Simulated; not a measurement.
## What other settings do to the phonons of RbH (model cell, started as wurtzite)

Wanted: the effect of changed and faulty phonon settings on RbH (model cell, started as wurtzite).

Calculated with an electronic-structure code; DFT PBEsol, scalar-relativistic, plane waves, PAW.

The structure was built from a prototype and need not be the compound's stable phase.

## (1) Set-up

It takes space group P6_3/mmc (No. 194, hexagonal). The conventional cell has a = 4.955 Å, b = 4.955 Å, c = 5.890 Å, α = 90.00°, β = 90.00°, γ = 120.00°. Rb has 5 H at 2.86 to 2.94 Å nearest. Nearest to H lie 5 Rb at 2.86 to 2.94 Å. Farther neighbours are not listed.

## (2) Modes at Γ

The cell comes from relaxations at this level that are not shown. The zone centre comes first: it holds the modes that light can see, as far as symmetry allows. The response to a homogeneous field gives the Born charges and the dielectric tensor, and its change with displacement the Raman tensors.

Input file input.yaml:

```yaml
crystal:
  lattice:
    - [4.9545800131, 0.0, 0.0]
    - [-2.4772900065, 4.2907921565, 0.0]
    - [0.0, 0.0, 5.8899644473]
  atoms:
    - { symbol: Rb, position: [0.3333333333, 0.6666666667, -0.0625] }
    - { symbol: Rb, position: [0.6666666667, 0.3333333333, 0.4375] }
    - { symbol: H, position: [0.3333333333, 0.6666666667, 0.4375] }
    - { symbol: H, position: [0.6666666667, 0.3333333333, 0.9375] }
kpoints:
  mp_grid: { grid: [6, 6, 4] }
hamiltonian:
  xc: pbesol
scf:
  occupations: { method: fixed }
output:
  eigenvalues: true
phonons:
  method: dfpt
  dielectric: true
  rigid_motions: translations
  raman: true
```

Run with:

```console
> dft run input.yaml --threads 4 --pin off --max-ram 7168MiB --backend cpu --events-out ev --progress --plain --runs-dir out
```

Numbers of over 12 decimals in the logs are rounded to 6 here.

The program printed:

```text
Engine: dft, x86_64-unknown-linux-gnu
Pseudopotentials: kind: paw
Pseudopotential: Rb, paw, valence charge 9, recommended cutoff 420 eV (normal), Rb.paw
Pseudopotential: H, paw, valence charge 1, recommended cutoff 420 eV (normal), H.paw
Functional definition: PBEsol
  exchange = pbesol_x
  correlation = pbesol_c
Crystal: 4 atoms, lattice volume = 125.215 Å³
Basis set: ecut = 420 eV, 2449 PW (Γ), exchange–correlation on 72×72×80 points (8 copies of the dense FFT grid, shifted against one another)
Bands: 14, of which v1, the nominal top of the filled ones, is band 10 counted from 1 (9 counted from 0)
Symmetry: 24 space group operations
k-points: 47 of 144 (irreducible under 2 space group operations, time reversal used)
Non-local potential: Rb, projectors of the file, l = 0: 3, l = 1: 2, l = 2: 2
Non-local potential: H, projectors of the file, l = 0: 2, l = 1: 1
PAW form: soft (Blöchl's): semilocal exchange-correlation on the pseudo side does not see the compensation charge
PAW frozen core: Rb, regenerated for the run's functional, and the local potential with it (the file was generated under x = pbe(κ = 0.804, μ = 0.219515), c = pbe(β = 0.066725))
PAW one-centre angular grid: Rb, 110 points (default); XC on 64 Gauss nodes
PAW one-centre angular grid: H, 110 points (default); XC on 64 Gauss nodes
Initial density: superposition of atomic densities (neutral atoms: chi_scale 0, normalization atom), corrected by the library's trained network
Initial wavefunctions: pseudopotential atomic-orbital guess
Functional: x = pbesol(κ = 0.804, μ = 0.123457), c = pbesol(β = 0.046)
SCF iter   1: F=—  HF=-6465.804995 eV  |F-HF|=—  |Δ(HF+E_count)|=         —  Δρ=3.81e-3  dr2=1.70e-2  ethr=1.77e-3  ⟨swp⟩=5.7  Hψ=3362  notcnv=0  defer=86
preconditioner: auto → Resta (q_TF=auto, 2.010 Å⁻¹)  ε∞=2.1  [insulator: Δε(μ)=2.977 eV  Ē_g=12.447 eV  n_scr=20 (ndim 8)  ℏωp=13.3 eV  f_vac=0.157  ε∞_Penn≈2.1]
SCF iter   2: F=—  HF=-6465.801823 eV  |F-HF|=—  |Δ(HF+E_count)|=   3.17e-3  Δρ=1.20e-3  dr2=1.69e-3  ethr=8.49e-5  ⟨swp⟩=2.1  Hψ=1210  notcnv=0  defer=93
SCF iter   3: F=—  HF=-6465.802275 eV  |F-HF|=—  |Δ(HF+E_count)|=   4.53e-4  Δρ=2.00e-4  dr2=8.88e-5  ethr=8.47e-6  ⟨swp⟩=3.0  Hψ=937  notcnv=0  defer=93
SCF iter   4: F=—  HF=-6465.802596 eV  |F-HF|=—  |Δ(HF+E_count)|=   3.21e-4  Δρ=5.62e-5  dr2=8.41e-6  ethr=4.44e-7  ⟨swp⟩=3.0  Hψ=1220  notcnv=0  defer=93
SCF iter   5: F=—  HF=-6465.802609 eV  |F-HF|=—  |Δ(HF+E_count)|=   1.29e-5  Δρ=1.12e-5  dr2=1.91e-7  ethr=4.21e-8  ⟨swp⟩=2.1  Hψ=1118  notcnv=0  defer=80
SCF iter   6: F=—  HF=-6465.802610 eV  |F-HF|=—  |Δ(HF+E_count)|=   1.01e-6  Δρ=4.79e-6  dr2=6.34e-8  ethr=9.57e-10  ⟨swp⟩=2.2  Hψ=1046  notcnv=0  defer=18
SCF iter   7: F=—  HF=-6465.802610 eV  |F-HF|=—  |Δ(HF+E_count)|=   1.05e-7  Δρ=4.81e-7  dr2=5.85e-10  ethr=3.17e-10  ⟨swp⟩=2.2  Hψ=1011  notcnv=0  defer=19
SCF iter   8: F=-6465.802610 eV  HF=-6465.802610 eV  |F-HF|=2.00e-11  |Δ(HF+E_count)|=   1.73e-9  Δρ=7.10e-8  dr2=2.94e-12  ethr=1.00e-12  ⟨swp⟩=11.0  Hψ=5142  notcnv=0
SCF 1 converged in 8 iterations: F = -6465.802610 eV  dr2 = 2.94e-12
  greatest PAW one-centre occupation: 0.974 electrons in one spin orbital (limit 2), on the Rb atom at site 1 (counted from 0), in its partial waves of l = 0
DFPT response loops at Γ: preconditioner auto → none (the input reference at scf.mixing.eps_inf says where Resta's filter doesn't serve); β = 0.50; Broyden in place of MSR1
── the response to a field inside a basis, on 8×8×6 k-points: an SCF that follows is theirs, and a resumed run solves both again ──
Bands: 11, of which v1, the nominal top of the filled ones, is band 10 counted from 1 (9 counted from 0)
k-points: 60 of 384 (irreducible under 8 space group operations)
Initial density: handed on by an earlier stage of this run
Initial wavefunctions: pseudopotential atomic-orbital guess (no wavefunctions were taken with the density)
Eigensolver: Dense (60 Hₖ)
SCF iter   1: F=—  HF=-6465.801667 eV  |F-HF|=—  |Δ(HF+E_count)|=         —  Δρ=1.35e-4  dr2=4.44e-6  ethr=1.00e-1
preconditioner: auto → Resta (q_TF=auto, 2.010 Å⁻¹)  ε∞=2.4  [insulator: Δε(μ)=3.202 eV  Ē_g=11.242 eV  n_scr=20 (ndim 8)  ℏωp=13.3 eV  f_vac=0.163  ε∞_Penn≈2.4]
SCF iter   2: F=—  HF=-6465.801671 eV  |F-HF|=—  |Δ(HF+E_count)|=   4.55e-6  Δρ=6.88e-5  dr2=1.11e-6  ethr=2.22e-8
SCF iter   3: F=—  HF=-6465.801673 eV  |F-HF|=—  |Δ(HF+E_count)|=   1.90e-6  Δρ=4.59e-6  dr2=9.32e-9  ethr=5.56e-9
SCF iter   4: F=—  HF=-6465.801673 eV  |F-HF|=—  |Δ(HF+E_count)|=   9.53e-9  Δρ=3.37e-7  dr2=1.23e-10  ethr=4.66e-11
SCF iter   5: F=-6465.801673 eV  HF=-6465.801673 eV  |F-HF|=2.27e-11  |Δ(HF+E_count)|=  2.37e-10  Δρ=7.67e-8  dr2=1.00e-11  ethr=1.00e-12
SCF 1 converged in 5 iterations: F = -6465.801673 eV  dr2 = 1.00e-11
DFPT response loops at Γ: mixed as the last ones told, above
DFPT response loops at Γ: mixed as the last ones told, above
SCF converged after 8 iterations
Free energy (F): -6465.802610 eV
Harris-Foulkes:  -6465.802610 eV  (|F-HF|=2.00e-11)
Internal energy: -6465.802610 eV  (E = F + TS)
E sigma→0 (E₀):  -6465.802610 eV
Fermi energy:    1.378819 eV
--- Per-component energies (eV) ---
  E_band       = -199.906166
  E_kinetic    = 410.857467
  E_local      = -1266.944569  (includes V_loc(G=0)·N_el)
  E_nonlocal   = 352.062671
  E_hartree    = 338.116592
  E_xc         = -275.739059
  E_vxc        = -294.930105  (∫ρ·V_xc dr)
  E_paw        = -5139.252314  (= ΣΔE_a)
  E_vpaw       = -77.182719  (= ΣTr[D̂ρ^β])
  E_aug_tail   = -0.002093  (compensation charges beyond the density's cutoff)
  E_ewald      = -885.148646
  E_core_change = 0.247341  (= ΣΔE_core)
  E_smearing   = -0.000000  (= −TS)
  E_closure    = 0.000000  (closes the sum)
  Σ components = -6465.802610   (vs F -6465.802610, Δ=0.00e0)
--- Band table (eV; the first three rows and the last of 47) ---
  k-point 0: bands = [... 6 lower, -8.6344, -8.5130, -0.2673, 0.8351, 6.4102, 6.9527, 6.9527, 7.0089]
  k-point 1: bands = [... 6 lower, -8.6574, -8.6000, 0.0375, 0.8701, 6.3791, 6.4362, 6.7411, 6.7411]
  k-point 2: bands = [... 6 lower, -8.7131, -8.7131, 0.6319, 0.6319, 6.1337, 6.1337, 6.7846, 6.7846]
  k-point 46: bands = [... 6 lower, -8.6680, -8.5801, 0.9347, 1.2139, 4.7189, 5.4697, 6.6986, 6.8047]
--- Phonons (Γ-DFPT): 4 representative perturbations + reference, on 47 of 144 k-points (Σ response iterations 12) ---
  k mesh reduced under 2 symmetry operations, with k and −k counted as one. Each operation leaves every solved perturbation unchanged. A smaller set is not considered because the run solves the response to a homogeneous field
  ASR residual: 8.159e-5 → 0.000e0 eV/Å²; symmetrization residual: 3.404e-7 eV/Å²
  ASR residual per site (eV/Å²): 8.16e-5 8.16e-5 1.01e-5 1.01e-5
  Γ frequencies (cm⁻¹): 0.00 0.00 0.00 54.74 54.74 86.35 440.18 513.37 513.37 524.40 524.40 567.75
  ε∞ (high-frequency dielectric tensor):
        2.501402     0.000000    -0.000000
        0.000000     2.501402     0.000000
       -0.000000     0.000000     2.609924
  ε⁰ (static dielectric tensor: ions relaxed, cell fixed):
        5.029597     0.000000    -0.000000
        0.000000     5.029597    -0.000000
       -0.000000    -0.000000     6.938045
  ε⁰ − ε∞ (ionic part):
        2.528194     0.000000    -0.000000
        0.000000     2.528194    -0.000000
       -0.000000    -0.000000     4.328121
  softest optical mode at Γ: 54.74 cm⁻¹; the repairs (sum rule, projections) moved no ω² at Γ by more than (1.95 cm⁻¹)²
  Born effective charges Z* (e; rows j = field, columns β = displacement):
    site 0:
         0.91902    0.00000   -0.00000
         0.00000    0.91902   -0.00000
        -0.00000   -0.00000    1.03103
    site 1:
         0.91902    0.00000   -0.00000
         0.00000    0.91902   -0.00000
        -0.00000   -0.00000    1.03103
    site 2:
        -0.91902   -0.00000    0.00000
        -0.00000   -0.91902    0.00000
         0.00000    0.00000   -1.03103
    site 3:
        -0.91902   -0.00000    0.00000
        -0.00000   -0.91902    0.00000
         0.00000    0.00000   -1.03103
  Z* charge neutrality: 2.033e-3 e pre-enforcement
  solved inside a basis spanned on kpoints, on 8×8×6 k-points: ε∞ is read to err by 5.3e-3, Z* by 1.0e-2 e (field_mesh: kpoints solves on kpoints); Z* is corrected for what the basis lacks
  Raman tensors (in the event stream and the table raman_tensors.tsv): an entry may err by 5.9e-3 Å², one of the second-order susceptibility by 5.6e-20 pm/V (basis, points and sum rule); their sum over the sites missed zero by 8.882e-16 Å² ahead of its enforcement
  optical modes at Γ without the LO–TO term, one row a degenerate level:
      ω (cm⁻¹)  modes    IR ((D/Å)²/amu)  static Raman (Å⁴/amu)  depolarisation
         54.74      2             0.0000                 0.3493           0.750
         86.35      1             0.0000                 0.0000               —
        440.18      1            49.2339                 0.0000               —
        513.37      2            78.2356                 0.0000               —
        524.40      2             0.0000                59.8480           0.750
        567.75      1             0.0000                 0.0000               —
  optical modes at Γ + LO–TO along q̂ = [1.0000, 0.0000, 0.0000]:
      ω (cm⁻¹)  modes    IR ((D/Å)²/amu)  static Raman (Å⁴/amu)  depolarisation
         54.74      2             0.0000                 0.3493           0.750
         86.35      1             0.0000                 0.0000               —
        440.18      1            49.2339                 0.0000               —
        513.37      1            39.1178                 0.0000               —
        524.40      2             0.0000                59.8480           0.750
        567.75      1             0.0000                 0.0000               —
        727.96      1            39.1178                 0.0000               —
  optical modes at Γ + LO–TO along q̂ = [0.0000, 1.0000, 0.0000]:
      ω (cm⁻¹)  modes    IR ((D/Å)²/amu)  static Raman (Å⁴/amu)  depolarisation
         54.74      2             0.0000                 0.3493           0.750
         86.35      1             0.0000                 0.0000               —
        440.18      1            49.2339                 0.0000               —
        513.37      1            39.1178                 0.0000               —
        524.40      2             0.0000                59.8480           0.750
        567.75      1             0.0000                 0.0000               —
        727.96      1            39.1178                 0.0000               —
  optical modes at Γ + LO–TO along q̂ = [0.0000, 0.0000, 1.0000]:
      ω (cm⁻¹)  modes    IR ((D/Å)²/amu)  static Raman (Å⁴/amu)  depolarisation
         54.74      2             0.0000                 0.3493           0.750
         86.35      1             0.0000                 0.0000               —
        513.37      2            78.2356                 0.0000               —
        524.40      2             0.0000                59.8480           0.750
        567.75      1             0.0000                 0.0000               —
        717.69      1            49.2339                 0.0000               —
```

Run time: 64 s. Hardware: 4 threads of Intel Xeon Platinum 8488C (Sapphire Rapids), shared host; peak memory 1.1 GiB; 4 min of CPU time.

The column dr2 measures how far the density is from self-consistency, as an energy; F and HF (Harris–Foulkes) agree once it is small.

This step gave:

```yaml
gap_on_the_k_mesh: 3.152 eV
volume_per_atom: 31.30 Å³
sum_rule_residual_before_enforcement: 8.16e-5 eV/Å²
miss_of_the_charge_sum_rule: 0.002033 e
estimated_error_of_the_dielectric_tensor: 0.005291
estimated_error_of_the_born_charges: 0.01031 e
point_group: 6/mmm
highest_optical_mode_at_the_zone_centre_no_lo_to_term: 567.8 cm⁻¹
lowest_optical_zone_centre_mode: 54.74 cm⁻¹
mean_high_frequency_dielectric_constant: 2.538
largest_born_charge_third_of_the_trace: 0.9563 e
mean_static_dielectric_constant: 5.666
top_of_the_zone_centre_spectrum_with_the_field: 728.0 cm⁻¹
```

Without the LO-TO term. Patterns of degenerate modes are one choice out of their space. The modes at Γ (shares of kinetic energy by element, %):

```tsv
mode	frequency (cm⁻¹)	symmetry	Rb %	H %
1	0.0	acoustic	99	1
2	0.0	acoustic	99	1
3	0.0	acoustic	99	1
4	54.7	E2g	99	1
5	54.7	E2g	99	1
6	86.3	B1g	100	0
7	440.2	A2u	1	99
8	513.4	E1u	1	99
9	513.4	E1u	1	99
10	524.4	E2g	1	99
11	524.4	E2g	1	99
12	567.8	B1g	0	100
```

Displacements in mode 4 (54.7 cm⁻¹), the largest set to 1:
```
Rb1 -0.51 -1.00  0.00
Rb2  0.51  1.00  0.00
H3   0.34  0.67  0.00
H4  -0.34 -0.67  0.00
```

Displacements in mode 6 (86.3 cm⁻¹), the largest set to 1:
```
Rb1  0.00  0.00 -1.00
Rb2  0.00  0.00  1.00
H3   0.00  0.00 -0.13
H4   0.00  0.00  0.13
```

Before it was imposed, the acoustic sum rule was missed by 8.2e-5 eV/Å² and the charge sum rule by 0.0020 e. Small misses are needed for a sound result but don't prove that mesh and cutoff are converged. The lowest optical mode is real, 54.7 cm⁻¹.

## (3) The dispersion

Stability and thermal properties need the whole zone. Linear response on a 2×2×2 q mesh gives force constants as far as a supercell of that size would, and the tensors from the zone-centre run are typed in so that the long-range dipole term is interpolated apart.

input.yaml, the sections that differ from step 2:

```yaml
phonons:
  method: dfpt
  qmesh: [2, 2, 2]
  temperatures: { t_max: 1000, t_step: 50 }
  qpath:
    path:
      - [[0.0, 0.0, 0.0], [0.5, 0.0, 0.0], [0.33333333, 0.33333333, 0.0], [0.0, 0.0, 0.0], [0.0, 0.0, 0.5], [0.5, 0.0, 0.5], [0.33333333, 0.33333333, 0.5], [0.0, 0.0, 0.5]]
      - [[0.5, 0.0, 0.5], [0.5, 0.0, 0.0]]
      - [[0.33333333, 0.33333333, 0.5], [0.33333333, 0.33333333, 0.0]]
    npoints: 10
  non_analytic_term:
    high_frequency_dielectric_tensor: [[2.5014, 0.0, 0.0], [0.0, 2.5014, 0.0], [0.0, 0.0, 2.6099]]
    born_effective_charges:
      - { species: Rb, tensor: [[0.919, 0.0, 0.0], [0.0, 0.919, 0.0], [0.0, 0.0, 1.031]] }
      - { species: Rb, tensor: [[0.919, 0.0, 0.0], [0.0, 0.919, 0.0], [0.0, 0.0, 1.031]] }
      - { species: H, tensor: [[-0.919, 0.0, 0.0], [0.0, -0.919, 0.0], [0.0, 0.0, -1.031]] }
      - { species: H, tensor: [[-0.919, 0.0, 0.0], [0.0, -0.919, 0.0], [0.0, 0.0, -1.031]] }
    source: "zone-centre run at this cell"
# crystal, kpoints, hamiltonian, scf, output: as in step 2
```

The program printed:

```text
Warning: phonons: the dynamical matrix that this run interpolates holds no multipole term above the dipole-dipole one, and a site of this crystal is no centre of inversion, so its interpolated transverse optical and acoustic branches and sound speeds can stay off near Gamma, and the density of states and the thermodynamics with them. What a run solves at a wave vector of phonons.qpoints, Gamma apart, where the deck admits one, is free of this, and under fd what a larger phonons.supercell samples
[...]
Crystal: 4 atoms, lattice volume = 125.215 Å³
Basis set: ecut = 420 eV, 2449 PW (Γ), exchange–correlation on 72×72×80 points (8 copies of the dense FFT grid, shifted against one another)
Bands: 14, of which v1, the nominal top of the filled ones, is band 10 counted from 1 (9 counted from 0)
Symmetry: 24 space group operations
k-points: 21 of 144
[...]
SCF iter   1: F=—  HF=-6465.805072 eV  |F-HF|=—  |Δ(HF+E_count)|=         —  Δρ=3.78e-3  dr2=1.66e-2  ethr=1.77e-3  ⟨swp⟩=5.7  Hψ=1504  notcnv=0  defer=36
[...]
SCF iter   8: F=-6465.802610 eV  HF=-6465.802610 eV  |F-HF|=1.55e-11  |Δ(HF+E_count)|=   1.32e-9  Δρ=5.57e-8  dr2=2.19e-12  ethr=1.00e-12  ⟨swp⟩=8.6  Hψ=2317  notcnv=0
SCF 1 converged in 8 iterations: F = -6465.802610 eV  dr2 = 2.19e-12
[...]
NSCF: frozen V_eff on 21 k-points
[...]
DFPT response loops at q = (0, 0, 0) (fractional): preconditioner auto → none (the input reference at scf.mixing.eps_inf says where Resta's filter doesn't serve); β = 0.50; Broyden in place of MSR1
[...]
SCF converged after 8 iterations
Free energy (F): -6465.802610 eV
[...]
Internal energy: -6465.802610 eV  (E = F + TS)
E sigma→0 (E₀):  -6465.802610 eV
Fermi energy:    1.378820 eV
[...]
--- Band table (eV; the first three rows and the last of 21) ---
  k-point 0: bands = [... 6 lower, -8.6344, -8.5130, -0.2673, 0.8351, 6.4102, 6.9527, 6.9527, 7.0089]
  k-point 1: bands = [... 6 lower, -8.6574, -8.6000, 0.0375, 0.8701, 6.3791, 6.4362, 6.7411, 6.7411]
  k-point 2: bands = [... 6 lower, -8.7131, -8.7131, 0.6319, 0.6319, 6.1337, 6.1337, 6.7846, 6.7846]
  k-point 20: bands = [... 6 lower, -8.5555, -8.5555, 1.3788, 1.3788, 5.3615, 5.3615, 5.4897, 5.4897]
--- Phonons (Γ-DFPT): 4 representative perturbations + reference (Σ response iterations 12) ---
  ASR residual: 7.098e-5 → 0.000e0 eV/Å²; symmetrization residual: 4.446e-7 eV/Å²
  ASR residual per site (eV/Å²): 7.10e-5 7.10e-5 1.78e-5 1.78e-5
[...]
--- Phonons (arbitrary-q DFPT): 4 irreducible q on the 2×2×2 mesh ---
  q = [0.0000, 0.0000, 0.0000] (star 1, of the zone-centre solve; hermiticity 5.79e-7, symmetrization 4.57e-11): -0.00 -0.00 -0.00 54.74 54.74 86.35 440.18 513.37 513.37 524.40 524.40 567.75
  q = [0.0000, 0.0000, -0.5000] (star 1, 4 solved perturbations in 120 linear systems a pass and spin channel, the states on 39 of 144 k-point pairs; hermiticity 2.28e-7, symmetrization 3.86e-8): 40.80 40.80 40.80 40.80 72.96 72.96 523.17 523.17 523.17 523.17 670.58 670.58
  q = [0.0000, -0.5000, 0.0000] (star 3, 6 solved perturbations on 39 of 144 k-point pairs; hermiticity 3.75e-7, symmetrization 1.48e-10): 20.24 51.07 66.44 68.93 69.52 81.67 475.80 485.78 523.68 536.47 626.74 668.48
[...]
sum rule: each row above includes the acoustic sum rule's correction from the zone centre's row sums; it moved no ω² by more than (2.19 cm⁻¹)²
  mesh force constants: q→R imaginary residual 2.37e-17; ASR residual 7.098e-5 → 0.000e0 eV/Å²; symmetrization residual 2.665e-15 eV/Å²
  interpolated dispersion: 94 rows × 12 modes
  density of states and harmonic sums: on the 14×14×12 q-mesh, interpolated from the force constants of a 2×2×2 supercell (with the dipole–dipole term of supplied tensors)
  largest difference from the sums on the solved wave vectors: F 9.18e-2 eV, S 1.24e-4 and C_V 3.17e-5 eV/K
  zero-point energy: 0.231571 eV/cell   skipped modes (ω ≤ 0): 3   left out of the sums: 1.06e-4 of the cell's modes: C_V's classical limit lies that fraction below 3 k_B per atom; for a crystal, a wire or a layer, F and S can be off by more, and a phonons.interpolated_qmesh denser along its periods is the remedy for the sampling
```

Elapsed: 24 s, on 4 threads; peak memory 0.68 GiB.

Numbers from this step:

- sum-rule residual before enforcement: 7.10e-5 eV/Å²
- lowest frequency on the path: 0 cm⁻¹
- highest frequency on the path or at a solved wavevector: 728 cm⁻¹
- mean frequency: 311.3 cm⁻¹
- Debye temperature (second moment): 751 K
- logarithmic mean frequency: 176.9 cm⁻¹
- lowest mode on the q mesh (acoustic modes at Γ apart): 20.24 cm⁻¹
- zero-point energy per atom: 57.89 meV
- heat capacity at 300 K: 19.42 J/(mol atoms K)
- vibrational entropy at 300 K: 32.32 J/(mol atoms K)
- edges of the widest gap between branches, on path and mesh: 88.3, 440.2 cm⁻¹

Frequencies (cm⁻¹) solved at each irreducible wavevector; negative means imaginary. Frequencies by wavevector, by row:

```tsv
q in reciprocal lattice units	star	mode 1	mode 2	mode 3	mode 4	mode 10	mode 11	mode 12
0 0 0	1	0	0	0	54.7	524.4	524.4	567.8
0 0 -0.5	1	40.8	40.8	40.8	40.8	523.2	670.6	670.6
0 -0.5 0	3	20.2	51.1	66.4	68.9	536.5	626.7	668.5
0 -0.5 -0.5	3	53.5	53.5	54.8	54.8	511.9	697.5	697.5
```

Symmetry leaves 4 wavevectors to solve. The lowest mode among them, the acoustic zeros apart, lies at q = (0, -0.5, 0) and is real, 20.2 cm⁻¹.

[end of part 1 of 3]

[Logs are printed without paths, hosts, clocks, repeated set-up lines and the standing remarks that a program may print on its own settings, such as how far it seeks lower states.]

[Hosts, paths, dates, database ids (printed as entryN), source tags and the programs' standing remarks are cut or masked in the printed files.]
